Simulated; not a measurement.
## GaN (F-43m): H_N, q = 0

One charge state (0) of a hydrogen on a lattice site in GaN (F-43m), run in a cell of 54 host atoms with 1 N taken out and 1 H put in.

Method: plane-wave PAW DFT, r2SCAN; relaxation of all atoms of a supercell; PAW set soft_1.

### Step 1. The starting structure

The cell holds 54 atoms: 27 Ga, 26 N and 1 H. Its edges and angles: a = 9.542 Å, b = 9.542 Å, c = 9.542 Å, α = 60.0°, β = 60.0°, γ = 60.0°. It derives from GaN (space group F-43m). Nearest the centre at fractional (0.417, 0.417, 0.417): H28 at 0.00 Å, Ga29 at 1.95 Å, Ga45 at 1.95 Å, Ga33 at 1.95 Å, Ga27 at 1.95 Å, N46 at 3.18 Å, N34 at 3.18 Å, N16 at 3.18 Å.

Structure file:

```xyz
54
Lattice="0.0000 6.7473 6.7473 6.7473 0.0000 6.7473 6.7473 6.7473 0.0000" Properties=species:S:1:pos:R:3 pbc="T T T"
Ga    0.0000    0.0000    0.0000
N     1.1245    1.1245    1.1245
Ga    2.2491    2.2491    0.0000
N     3.3736    3.3736    1.1245
Ga    4.4982    4.4982    0.0000
N     5.6227    5.6227    1.1245
Ga    2.2491    0.0000    2.2491
N     3.3736    1.1245    3.3736
Ga    4.4982    2.2491    2.2491
N     5.6227    3.3736    3.3736
Ga    6.7473    4.4982    2.2491
N     7.8718    5.6227    3.3736
Ga    4.4982    0.0000    4.4982
N     5.6227    1.1245    5.6227
Ga    6.7473    2.2491    4.4982
N     7.8718    3.3736    5.6227
Ga    8.9964    4.4982    4.4982
N    10.1209    5.6227    5.6227
Ga    0.0000    2.2491    2.2491
N     1.1245    3.3736    3.3736
Ga    2.2491    4.4982    2.2491
N     3.3736    5.6227    3.3736
Ga    4.4982    6.7473    2.2491
N     5.6227    7.8718    3.3736
Ga    2.2491    2.2491    4.4982
N     3.3736    3.3736    5.6227
Ga    4.4982    4.4982    4.4982
H     5.6227    5.6227    5.6227
Ga    6.7473    6.7473    4.4982
N     7.8718    7.8718    5.6227
Ga    4.4982    2.2491    6.7473
N     5.6227    3.3736    7.8718
Ga    6.7473    4.4982    6.7473
N     7.8718    5.6227    7.8718
Ga    8.9964    6.7473    6.7473
N    10.1209    7.8718    7.8718
Ga    0.0000    4.4982    4.4982
N     1.1245    5.6227    5.6227
Ga    2.2491    6.7473    4.4982
N     3.3736    7.8718    5.6227
Ga    4.4982    8.9964    4.4982
N     5.6227   10.1209    5.6227
Ga    2.2491    4.4982    6.7473
N     3.3736    5.6227    7.8718
Ga    4.4982    6.7473    6.7473
N     5.6227    7.8718    7.8718
Ga    6.7473    8.9964    6.7473
N     7.8718   10.1209    7.8718
Ga    4.4982    4.4982    8.9964
N     5.6227    5.6227   10.1209
Ga    6.7473    6.7473    8.9964
N     7.8718    7.8718   10.1209
Ga    8.9964    8.9964    8.9964
N    10.1209   10.1209   10.1209
```

Known beforehand: the electronic dielectric constant, 6.00, and the static one, 10.56, computed on the host (DFPT, PBEsol, on the r2SCAN cell), and a cell off the functional's own equilibrium shifts the ionic part.

The cell's shortest repeat is 9.5 Å.

### Step 2. Relaxing the atoms, r2SCAN

Each atom starts 0.05 Å or so off its site in a random direction: a symmetric start keeps its symmetry, and would miss off-centre moves and Jahn–Teller distortions. Forces are taken on a 2×2×2 shifted mesh.

Input file q0.relax/input.yaml:

```yaml
crystal:
  lattice:
    - [0.0, 2.24909694, 2.24909694]
    - [2.24909694, 0.0, 2.24909694]
    - [2.24909694, 2.24909694, 0.0]
  atoms:
    - { symbol: Ga, position: [0.0, 0.0, 0.0] }
    - { symbol: "N", position: [0.25, 0.25, 0.25] }
  supercell: [3, 3, 3]
  defects: [{ substitution: { at: 27, symbol: H } }]
basis:
  ecutwfc: 500
  xc_grid: 2
hamiltonian:
  xc: r2scan
  pseudopotentials: { kind: paw, paw: { folder: soft_1 } }
kpoints:
  mp_grid: { grid: [2, 2, 2], shift: [0.5, 0.5, 0.5] }
scf:
  occupations: { method: fixed }
  max_iter: 100
output:
  forces: true
  charged_corrections:
    epsilon: 6.0
    static_epsilon: 10.56
    defect_position: [0.416667, 0.416667, 0.416667]
relax:
  f_tol: 0.02
  max_steps: 60
  random_displacement: { amplitude: 0.05, seed: 7824 }
checkpoint:
  write: "../q0.relax.run"
  compress: false
  write_wavefunctions: false
  write_every: 100000
```

Run with:

```console
$ dft run input.yaml --threads 8 --pin off --max-ram 18841MiB --backend cpu --events-out ev --progress --plain --runs-dir out
```

Numbers of over 12 decimals in the logs are rounded to 6 here.

The log of the run:

```text
[... repeated set-up lines and file paths are left out, and long positions are rounded to six places ...]
Engine: dft, aarch64-unknown-linux-gnu
Pseudopotentials: kind: paw
Pseudopotential: Ga, paw, valence charge 13, recommended cutoff 500 eV (meta_gga), soft_1/Ga.paw
Pseudopotential: N, paw, valence charge 5, recommended cutoff 500 eV (meta_gga), soft_1/N.paw
Pseudopotential: H, paw, valence charge 1, recommended cutoff 500 eV (meta_gga), soft_1/H.paw
Functional definition: r2SCAN
  parameter k0 = 0.174
  parameter k1 = 0.065
  parameter a1 = 4.9479
  exchange = r2scan_x(k0 = k0, k1 = k1, a1 = a1)
  correlation = r2scan_c
Crystal: 54 atoms, lattice volume = 614.353 Å³
Basis set: ecut = 500 eV, 15593 PW (Γ), exchange–correlation on 144×144×144 points (8 copies of the dense FFT grid, shifted against one another)
Bands: 295, of which v1, the nominal top of the filled ones, is band 241 counted from 1 (240 counted from 0)
Symmetry: 1 space group operations
k-points: 4 of 8 (time reversal used)
Non-local potential: Ga, projectors of the file, l = 0: 2, l = 1: 2, l = 2: 3, l = 3: 1
Non-local potential: N, projectors of the file, l = 0: 2, l = 1: 2, l = 2: 1
Non-local potential: H, projectors of the file, l = 0: 2, l = 1: 1
PAW form: soft (Blöchl's): semilocal exchange-correlation on the pseudo side does not see the compensation charge
PAW frozen core: Ga, regenerated for the run's functional (the file was generated under x = pbe(κ = 0.804, μ = 0.219515), c = pbe(β = 0.066725))
PAW frozen core: N, regenerated for the run's functional (the file was generated under x = pbe(κ = 0.804, μ = 0.219515), c = pbe(β = 0.066725))
PAW one-centre angular grid: Ga, 590 points (default); XC on 160 Gauss nodes
PAW one-centre angular grid: N, 302 points (default); XC on 160 Gauss nodes
PAW one-centre angular grid: H, 302 points (default); XC on 160 Gauss nodes
Initial density: superposition of atomic densities (chi_scale 0.1, normalization cell, long waves kept (reshape's long-wave potential 0.24 eV rms))
Initial wavefunctions: pseudopotential atomic-orbital guess
Functional: x = r2scan, c = r2scan; τ floored in thin density (d = 2e-4 eV/Å³)
SCF iter   1: F=—  HF=-112398.500838 eV  |F-HF|=—  |Δ(HF+E_count)|=         —  Δρ=1.12e-1  dr2=6.22e1  dr2_τ=7.21e0  ethr=3.10e-3  ⟨swp⟩=4.0  Hψ=3114  notcnv=0  defer=195
preconditioner: auto → Resta (q_TF=auto, 2.620 Å⁻¹)  ε∞=4.4  [insulator: Δε(μ)=0.269 eV  Ē_g=17.729 eV  n_scr=168 (ndim 8)  ℏωp=32.9 eV  f_vac=0.000  ε∞_Penn≈4.4]
SCF iter   2: F=—  HF=-112385.753396 eV  |F-HF|=—  |Δ(HF+E_count)|=    1.27e1  Δρ=5.03e-2  dr2=8.92e0  dr2_τ=9.34e-1  ethr=3.10e-3  ⟨swp⟩=2.0  Hψ=2274  notcnv=0  defer=201
SCF iter   3: F=—  HF=-112386.574773 eV  |F-HF|=—  |Δ(HF+E_count)|=   8.21e-1  Δρ=1.75e-2  dr2=1.45e0  dr2_τ=1.02e-1  ethr=1.85e-3  ⟨swp⟩=2.0  Hψ=1315  notcnv=0  defer=207
SCF iter   4: F=—  HF=-112386.505863 eV  |F-HF|=—  |Δ(HF+E_count)|=   6.89e-2  Δρ=3.57e-3  dr2=5.38e-2  dr2_τ=3.11e-3  ethr=3.01e-4  ⟨swp⟩=2.0  Hψ=1616  notcnv=0  defer=208
SCF iter   5: F=—  HF=-112386.545363 eV  |F-HF|=—  |Δ(HF+E_count)|=   3.95e-2  Δρ=2.06e-3  dr2=1.90e-2  dr2_τ=1.40e-3  ethr=1.12e-5  ⟨swp⟩=3.0  Hψ=1961  notcnv=0  defer=208
SCF iter   6: F=—  HF=-112386.536579 eV  |F-HF|=—  |Δ(HF+E_count)|=   8.78e-3  Δρ=3.14e-4  dr2=6.79e-4  dr2_τ=2.50e-5  ethr=3.94e-6  ⟨swp⟩=2.0  Hψ=1957  notcnv=0  defer=208
SCF iter   7: F=—  HF=-112386.536537 eV  |F-HF|=—  |Δ(HF+E_count)|=   4.21e-5  Δρ=1.16e-4  dr2=6.04e-5  dr2_τ=8.22e-6  ethr=1.41e-7  ⟨swp⟩=2.0  Hψ=1950  notcnv=0  defer=198
SCF iter   8: F=—  HF=-112386.536587 eV  |F-HF|=—  |Δ(HF+E_count)|=   5.02e-5  Δρ=5.59e-5  dr2=1.47e-5  dr2_τ=2.08e-6  ethr=2.07e-9  ⟨swp⟩=4.0  Hψ=3984  notcnv=0
SCF iter   9: F=-112386.536597 eV  HF=-112386.536597 eV  |F-HF|=5.00e-8  |Δ(HF+E_count)|=   9.34e-6  Δρ=1.51e-5  dr2=1.25e-6  dr2_τ=8.36e-8  ethr=2.07e-9  ⟨swp⟩=4.0  Hψ=3151  notcnv=0
SCF 1 converged in 9 iterations: F = -112386.536597 eV  dr2 = 1.25e-6
  greatest PAW one-centre occupation: 0.994 electrons in one spin orbital (limit 2), on the Ga atom at site 8 (counted from 0), in its partial waves of l = 2
relax step   1: F+E_penalty+E_count = -112386.53659660 eV  Δ(F+E_penalty+E_count) = +0.000e0 eV  max|allowed force component| = 1.578e0 eV/Å  Δτ_max = 0.0000 Å  (9 SCF iters, dr2 threshold 1.00e-5 eV, accepted)
[... the SCF cycles and remarks between the steps are left out from here to the last step ...]
relax step   2: F+E_penalty+E_count = -112387.46409344 eV  Δ(F+E_penalty+E_count) = -9.275e-1 eV  max|allowed force component| = 9.044e-1 eV/Å  Δτ_max = 0.0870 Å  (6 SCF iters, dr2 threshold 1.00e-4 eV, accepted)
relax step   3: F+E_penalty+E_count = -112387.88349515 eV  Δ(F+E_penalty+E_count) = -4.194e-1 eV  max|allowed force component| = 7.716e-1 eV/Å  Δτ_max = 0.2000 Å  (6 SCF iters, dr2 threshold 5.11e-5 eV, accepted)
relax step   4: F+E_penalty+E_count = -112388.17809335 eV  Δ(F+E_penalty+E_count) = -2.946e-1 eV  max|allowed force component| = 1.140e0 eV/Å  Δτ_max = 0.1952 Å  (6 SCF iters, dr2 threshold 1.00e-4 eV, accepted)
relax step   5: F+E_penalty+E_count = -112388.52163451 eV  Δ(F+E_penalty+E_count) = -3.435e-1 eV  max|allowed force component| = 9.682e-1 eV/Å  Δτ_max = 0.1952 Å  (5 SCF iters, dr2 threshold 1.00e-4 eV, accepted)
relax step   6: F+E_penalty+E_count = -112388.84468674 eV  Δ(F+E_penalty+E_count) = -3.231e-1 eV  max|allowed force component| = 5.433e-1 eV/Å  Δτ_max = 0.1952 Å  (5 SCF iters, dr2 threshold 1.00e-4 eV, accepted)
relax step   7: F+E_penalty+E_count = -112388.95363458 eV  Δ(F+E_penalty+E_count) = -1.089e-1 eV  max|allowed force component| = 1.613e-1 eV/Å  Δτ_max = 0.1957 Å  (5 SCF iters, dr2 threshold 9.30e-5 eV, accepted)
relax step   8: F+E_penalty+E_count = -112388.93895951 eV  Δ(F+E_penalty+E_count) = +1.468e-2 eV  max|allowed force component| = 2.928e-1 eV/Å  Δτ_max = 0.1972 Å  (8 SCF iters, dr2 threshold 2.29e-6 eV, rejected (line search))
relax step   9: F+E_penalty+E_count = -112388.98166776 eV  Δ(F+E_penalty+E_count) = -2.803e-2 eV  max|allowed force component| = 4.813e-2 eV/Å  Δτ_max = 0.0938 Å  (9 SCF iters, accepted)
relax step  10: F+E_penalty+E_count = -112388.98397892 eV  Δ(F+E_penalty+E_count) = -2.311e-3 eV  max|allowed force component| = 2.872e-2 eV/Å  Δτ_max = 0.0437 Å  (7 SCF iters, accepted)
SCF iter   1: F=—  HF=-112388.983975 eV  |F-HF|=—  |Δ(HF+E_count)|=         —  Δρ=3.48e-4  dr2=3.26e-4  dr2_τ=3.83e-4  ethr=5.85e-7  ⟨swp⟩=2.0  Hψ=2292  notcnv=0  defer=208
SCF iter   2: F=—  HF=-112388.984197 eV  |F-HF|=—  |Δ(HF+E_count)|=   2.22e-4  Δρ=1.84e-4  dr2=8.89e-5  dr2_τ=1.19e-6  ethr=6.75e-8  ⟨swp⟩=2.0  Hψ=2220  notcnv=0  defer=197
SCF iter   3: F=—  HF=-112388.984169 eV  |F-HF|=—  |Δ(HF+E_count)|=   2.84e-5  Δρ=2.68e-5  dr2=4.98e-6  dr2_τ=3.50e-7  ethr=1.85e-8  ⟨swp⟩=2.0  Hψ=1881  notcnv=0  defer=197
SCF iter   4: F=—  HF=-112388.984169 eV  |F-HF|=—  |Δ(HF+E_count)|=   4.46e-7  Δρ=1.45e-5  dr2=1.05e-6  dr2_τ=1.58e-7  ethr=1.03e-9  ⟨swp⟩=2.0  Hψ=1947  notcnv=0  defer=197
SCF iter   5: F=—  HF=-112388.984169 eV  |F-HF|=—  |Δ(HF+E_count)|=   2.47e-7  Δρ=4.71e-6  dr2=1.21e-7  dr2_τ=3.86e-9  ethr=2.19e-10  ⟨swp⟩=2.0  Hψ=1946  notcnv=0  defer=197
SCF iter   6: F=-112388.984169 eV  HF=-112388.984169 eV  |F-HF|=1.81e-8  |Δ(HF+E_count)|=   2.54e-8  Δρ=1.83e-6  dr2=1.97e-8  dr2_τ=2.14e-9  ethr=2.07e-11  ⟨swp⟩=4.0  Hψ=3881  notcnv=0
SCF 11 converged in 6 iterations: F = -112388.984169 eV  dr2 = 1.97e-8
relax step  11: F+E_penalty+E_count = -112388.98416879 eV  Δ(F+E_penalty+E_count) = -1.899e-4 eV  max|allowed force component| = 8.262e-3 eV/Å  Δτ_max = 0.0067 Å  (6 SCF iters, accepted)
NSCF: frozen V_eff on 4 k-points
the band table was solved once a step of the walk had ended and its energy, with any forces and stress, was formed, with the checks that follow a solve (4585 applications of the Hamiltonian). They found nothing against the state; [...]
iter 1 solved again at ethr=4.09e-12 eV; its pass at ethr=3.10e-3 eV (dr2=1.97e-8 eV) is discarded
SCF iter   1: F=—  HF=-112388.984169 eV  |F-HF|=—  |Δ(HF+E_count)|=         —  Δρ=1.83e-6  dr2=1.97e-8  dr2_τ=2.14e-9  ethr=4.09e-12  ⟨swp⟩=2.0  Hψ=4242  notcnv=0
SCF iter   2: F=-112388.984169 eV  HF=-112388.984169 eV  |F-HF|=1.25e-9  |Δ(HF+E_count)|=   4.42e-9  Δρ=7.11e-7  dr2=3.42e-9  dr2_τ=3.84e-10  ethr=4.09e-12  ⟨swp⟩=3.2  Hψ=3125  notcnv=0
SCF 12 converged in 2 iterations: F = -112388.984169 eV  dr2 = 3.42e-9
NSCF: frozen V_eff on 4 k-points
the band table was solved once a step of the walk had ended and its energy, with any forces and stress, was formed, with the checks that follow a solve (3543 applications of the Hamiltonian). They found nothing against the state; [...]
SCF converged after 2 iterations
Free energy (F): -112388.984169 eV
Harris-Foulkes:  -112388.984169 eV  (|F-HF|=1.25e-9)
Internal energy: -112388.984169 eV  (E = F + TS)
E sigma→0 (E₀):  -112388.984169 eV
Fermi energy:    10.488011 eV
--- Per-component energies (eV) ---
  E_band       = -468.875642
  E_kinetic    = 6378.419332
  E_local      = -38288.446354  (includes V_loc(G=0)·N_el)
  E_nonlocal   = -1471.649456
  E_hartree    = 24295.724686
  E_xc         = -3078.981032
  E_vxc        = -3711.238339  (∫ρ·V_xc dr)
  E_paw        = -57679.344341  (= ΣΔE_a)
  E_vpaw       = -12169.642354  (= ΣTr[D̂ρ^β])
  E_aug_tail   = 0.000480  (compensation charges beyond the density's cutoff)
  E_vtau       = 202.231465  (kinetic-family band-sum trace: ∫τ·v_τ [+ j·A + Jᵃ·Aᵃ] dr)
  E_ewald      = -42526.306036
  E_core_change = -18.401449  (= ΣΔE_core)
  E_smearing   = -0.000000  (= −TS)
  E_closure    = 0.000000  (closes the sum)
  Σ components = -112388.984169   (vs F -112388.984169, Δ=0.00e0)
--- Forces (eV/Å), atoms counted from 1 ---
  atom   1  Ga    -0.00047219    -0.00131442     0.00151104
  atom   2  N      0.00098324    -0.00146543     0.00088859
  [... 9 atoms left out ...]
  atom  12  N      0.00091365     0.00096606    -0.00285162
  [... 3 atoms left out ...]
  atom  16  N      0.00470156    -0.00380033    -0.00067099
  [... 10 atoms left out ...]
  atom  27  Ga     0.00081502    -0.00765536    -0.00287333
  atom  28  H      0.00085292     0.00142462     0.00032267
  atom  29  Ga     0.00826077     0.00046933    -0.00450267
  atom  30  N      0.00052604     0.00168431     0.00075128
  [... 2 atoms left out ...]
  atom  33  Ga     0.00263076     0.00282492    -0.00246325
  atom  34  N     -0.00583619    -0.00124525    -0.00415449
  [... 10 atoms left out ...]
  atom  45  Ga     0.00718566    -0.00105460     0.00545075
  atom  46  N     -0.00012327    -0.00078123    -0.00015145
  [... 8 atoms left out ...]
  max |Σ_I F_I| component: 5.62e-3 eV/Å
--- Band table (eV) ---
  k-point 0: bands = ["-7.3534", "-6.8982", "-6.7582", "-6.7048", [... 287 left out ...] "18.8321", "19.0908", "19.2301", "19.3076"]
  k-point 1: bands = ["-7.1804", "-7.0110", "-6.8718", "-6.8247", [... 287 left out ...] "18.6851", "18.8943", "18.9902", "19.0697"]
  [... further k-points left out ...]
--- Relaxed structure (11 steps of the walk, 10 accepted, 0 SCFs on fresh bases) ---
  F+E_penalty+E_count = -112388.98416879 eV   max|allowed force component| = 8.262e-3 eV/Å
  atoms:
    - { symbol: Ga, position: [-0.002315, -0.002345, 0.002268] }
    - { symbol: N, position: [0.081693, 0.081684, 0.084701] }
    [... 9 atoms left out ...]
    - { symbol: N, position: [0.077112, 0.415065, 0.751795] }
    [... 3 atoms left out ...]
    - { symbol: N, position: [0.088884, 0.745864, 0.415671] }
    [... 10 atoms left out ...]
    - { symbol: Ga, position: [0.327456, 0.327301, 0.363237] }
    - { symbol: H, position: [0.502864, 0.503078, 0.329806] }
    - { symbol: Ga, position: [0.327535, 0.327386, 0.648026] }
    - { symbol: N, position: [0.411643, 0.411654, 0.743970] }
    [... 2 atoms left out ...]
    - { symbol: Ga, position: [0.337549, 0.685366, 0.321619] }
    - { symbol: N, position: [0.415739, 0.754615, 0.419323] }
    [... 10 atoms left out ...]
    - { symbol: Ga, position: [0.685134, 0.337383, 0.321819] }
    - { symbol: N, position: [0.754443, 0.415721, 0.419337] }
    [... 8 atoms left out ...]
```

Wall time 3.9 min (8 threads of Arm Neoverse V2, shared host); peak memory 4.8 GiB.

Step by step:

```csv
step,energy less that of the first step (eV),largest force component (eV/Å)
1,0.0000,1.5784
2,-0.9275,0.9044
3,-1.3469,0.7716
4,-1.6415,1.1403
5,-1.9850,0.9682
6,-2.3081,0.5433
7,-2.4170,0.1613
8,-2.4024,0.2928
9,-2.4451,0.0481
10,-2.4474,0.0287
11,-2.4476,0.0083
```

Relaxation step 8 was tried and not accepted.

The atoms that moved most (Å, from the sites as typed, ahead of the random displacement, the mean shift of all atoms taken out):

```csv
atom,dx,dy,dz,length
H28,-0.001,-0.003,1.163,1.163
Ga29,-0.164,-0.163,-0.081,0.245
Ga27,0.163,0.164,-0.082,0.245
Ga33,0.049,-0.049,0.153,0.168
Ga45,-0.049,0.049,0.150,0.165
N26,0.073,0.073,-0.069,0.125
N30,-0.073,-0.073,-0.069,0.124
N48,0.017,-0.017,-0.073,0.077
```

The largest force component ends at 0.0083 eV/Å, within the tolerance of 0.02 eV/Å. The energy fell by 2.45 eV, counted from the randomly displaced start.

Neighbours of H28 at the end:

```csv
atom,distance (Å)
Ga33,1.662
Ga45,1.664
N44,2.551
N32,2.551
N46,2.554
N34,2.555
Ga49,2.728
Ga27,2.730
Ga51,2.732
Ga29,2.732
```

### Step 3. What came out

```yaml
charge: 0
total_moment: none, the run has no spin polarisation
energy_gained_in_the_first_finished_relaxation_of_this_state_as_set_up: 2.45 eV, from the randomly displaced start
largest_displacement_from_the_ideal_sites: 1.16 Å
neighbours_of_h28: Ga 1.66, Ga 1.66, N 2.55, N 2.55, N 2.55, N 2.55 Å
move_of_h28_off_its_site: 1.16 Å
```

At charge 0 the cell relaxes by 2.45 eV from its start (a figure that depends in part on that start) in its first finished relaxation; after the last one (r2SCAN) atoms stand up to 1.16 Å from the ideal sites. The energy fell by 2.448 eV from the randomly displaced start; against the sites as typed, H28 ends farthest off, by 1.16 Å, once the mean shift is taken out. H28 ends 1.16 Å from where it was put, so the defect's name tells the start alone. The character of the states at the filling edge was not obtained, because no run with that analysis finished for this charge. What this leaves open: r2SCAN makes the gap too small and tends to spread out bound carriers.

[Logs are printed without paths, hosts, clocks, repeated set-up lines and the standing remarks that a program may print on its own settings, such as how far it seeks lower states.]

[Hosts, paths, dates, database ids (printed as entryN), source tags and the programs' standing remarks are cut or masked in the printed files.]

[A defect's name tells the site on which it was built; relaxed atoms can leave that site.]

[For some hosts the program warned that the k-mesh of the response run may be too coarse for force constants and the static dielectric constant; such warnings are not shown here.]
